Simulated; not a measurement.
# Calculated records

```
! title: Simulated STM of Cr monolayer on Ni(100), started ferromagnetic
! method: plane-wave DFT, PBE, built-in PAW; Tersoff-Hamann images (and 3 further levels or steps)
! program: unnamed code
! settings of one run: cutoff 420 eV, 18×18×1 k-mesh, Fermi-Dirac occupations, smearing width 0.05 eV, collinear spin, surface Cr monolayer on Ni(100), started ferromagnetic, biases (-0.1, -0.5, -1, 0.1, 0.5, 1) V, heights (2.5, 4) Å, starting moments 0.7 0.7 0.7 0.7 0.7 0.7 0.7 0.7 3 3 μB
! cost: 6 runs, 1.5 h in all on 8 threads of Arm Neoverse N1, shared host (the runs of this entry)
! notes: In doubt: warnings of the run leave room for a lower electronic state (in some of the runs), so energies may not be the lowest and differences between runs may mislead. The run is spin-polarised, with a total moment of 4.73 μB a cell (absolute 10.47). The program’s warnings: given order left, moment headroom below auto and seeded moment not kept. Windows of 0.1 eV or less hold few states of the mesh, so their images are sensitive to sampling. The in-plane cell was held at the value typed in, not relaxed. The program flags that a lower electronic or magnetic state may exist in some of these runs, so differences between them are in doubt.
! work function: 4.95 eV
! filled states, sample bias -0.1 V, setpoint the mean density at 2.5 Å: corrugation 0.14 Å, highest over Cr
! filled states, sample bias -0.1 V, setpoint the mean density at 4 Å: corrugation 0.075 Å, highest over Cr
! filled states, sample bias -0.5 V, setpoint the mean density at 2.5 Å: corrugation 0.063 Å, highest over Cr
! filled states, sample bias -0.5 V, setpoint the mean density at 4 Å: corrugation 0.0100 Å, too flat to name a site
! filled states, sample bias -1 V, setpoint the mean density at 2.5 Å: corrugation 0.012 Å, highest over Cr
! filled states, sample bias -1 V, setpoint the mean density at 4 Å: corrugation 0.011 Å, highest over Ni
! empty states, sample bias +0.1 V, setpoint the mean density at 2.5 Å: corrugation 0.092 Å, highest 1.2 Å off the nearest upper atom (Cr)
! empty states, sample bias +0.1 V, setpoint the mean density at 4 Å: corrugation 0.018 Å, highest over Ni
! empty states, sample bias +0.5 V, setpoint the mean density at 2.5 Å: corrugation 0.084 Å, highest over Cr
! empty states, sample bias +0.5 V, setpoint the mean density at 4 Å: corrugation 0.054 Å, highest over Cr
! empty states, sample bias +1 V, setpoint the mean density at 2.5 Å: corrugation 0.14 Å, highest over Cr
! empty states, sample bias +1 V, setpoint the mean density at 4 Å: corrugation 0.033 Å, highest over Cr
CELL_PARAMETERS angstrom
3.52000 0.00000 0.00000
0.00000 3.52000 0.00000
0.00000 0.00000 24.04000
ATOMIC_POSITIONS crystal
Ni 0.00000 0.00000 0.35358
Ni 0.50000 0.50000 0.35358
Ni 0.00000 0.50000 0.42679
Ni 0.50000 0.00000 0.42679
Ni 0.00000 0.00000 0.49974
Ni 0.50000 0.50000 0.49974
Ni 0.00000 0.50000 0.57473
Ni 0.50000 0.00000 0.57473
Cr 0.00000 0.00000 0.64761
Cr 0.50000 0.50000 0.64761
```

[Logs are printed without paths, hosts, clocks, repeated set-up lines and the standing remarks that a program may print on its own settings, such as how far it seeks lower states.]

[Hosts, paths, dates, database ids (printed as entryN), source tags and the programs' standing remarks are cut or masked in the printed files.]
